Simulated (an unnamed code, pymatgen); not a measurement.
**From a powder pattern to the unit cell**

Radiation: neutrons of λ = 1.1545 Å. One phase. It contains Ni, Sc and Al. Its calculated density is 5.42 g/cm³.

The pattern is calculated, not measured: kinematic powder neutron diffraction, constant wavelength, bound coherent scattering lengths of natural elements, Lorentz factor 1/(sin² θ cos θ), nuclear scattering alone (pymatgen; isotropic B of 0.39 Å² (Ni), 0.32 Å² (Sc) and 0.46 Å² (Al)). Listed are all lines between 1° and 80°.

| 2θ (°) | I |
| --- | --- |
| 15.669 | 0.3 |
| 22.230 | 4.2 |
| 27.313 | 100.0 |
| 31.641 | 77.3 |
| 35.493 | 0.2 |
| 39.011 | 2.9 |
| 45.356 | 77.3 |
| 48.276 | 0.1 |
| 51.069 | 1.7 |
| 53.757 | 82.2 |
| 56.354 | 34.5 |
| 58.876 | 0.1 |
| 61.332 | 2.5 |
| 66.083 | 19.6 |
| 68.393 | 0.1 |
| 70.666 | 1.5 |
| 72.907 | 48.7 |
| 75.122 | 63.5 |
| 77.315 | 0.1 |
| 79.488 | 0.8 |

**Task.** Index the lines, give the cell and say what the absences tell of the space group.

Take 1/d² = (2 sin θ/λ)² for each line. The values are whole multiples N of one number, 0.055763 Å⁻², so the metric is cubic with N = h² + k² + l².

```
2θ (°)  1/d² (Å⁻²)   N       hkl  a = d√N (Å)
15.669     0.05576   1       100       4.2348
22.230     0.11153   2       110       4.2347
27.313     0.16729   3       111       4.2347
31.641     0.22305   4       200       4.2348
35.493     0.27882   5       210       4.2347
39.011     0.33458   6       211       4.2347
45.356     0.44611   8       220       4.2347
48.276     0.50186   9  221, 300       4.2348
51.069     0.55762  10       310       4.2348
53.757     0.61340  11       311       4.2347
56.354     0.66914  12       222       4.2348
58.876     0.72491  13       320       4.2348
61.332     0.78067  14       321       4.2348
66.083     0.89219  16       400       4.2348
68.393     0.94797  17  410, 322       4.2347
70.666     1.00374  18  411, 330       4.2347
72.907     1.05948  19       331       4.2348
75.122     1.11524  20       420       4.2348
77.315     1.17102  21       421       4.2347
79.488     1.22676  22       332       4.2348
```

Cell: a = 4.2348 Å; volume 75.9 Å³.

In the true structure no condition holds for general hkl: the lattice is primitive. The space group sets no further condition on zones or rows. Absences alone leave P23, Pm-3, P432, P-43m and Pm-3m; intensities must choose among them.

The cell's mass is ρV/1.6605 = 248 u, which 1 × ScAlNi3 (248.02 u each) matches.

The pattern was computed from this structure, ScAlNi3, Pm-3m (no. 221):

| site | atom | x | y | z |
| --- | --- | --- | --- | --- |
| 3c | Ni | 1/2 | 1/2 | 0 |
| 1a | Sc | 0 | 0 | 0 |
| 1b | Al | 1/2 | 1/2 | 1/2 |

A made-up structure: cell and coordinates come from a PBEsol relaxation of a made-up starting structure.

Measured cost of the runs behind these results (ScAlNi3), all on 4 threads of Arm Neoverse V2, shared host:

| program | run | level | atoms | k-mesh | cutoff | wall time |
| --- | --- | --- | --- | --- | --- | --- |
| pymatgen | neutron powder pattern | – | – | – | – | 1.1 s |
| unnamed code | cell relaxation | PBEsol, spin-polarised | 5 | 7×7×7 | 420 eV | 15 s |

[Logs are printed without paths, hosts, clocks, repeated set-up lines and the standing remarks that a program may print on its own settings, such as how far it seeks lower states.]

[A formula made up here can match a known compound.]
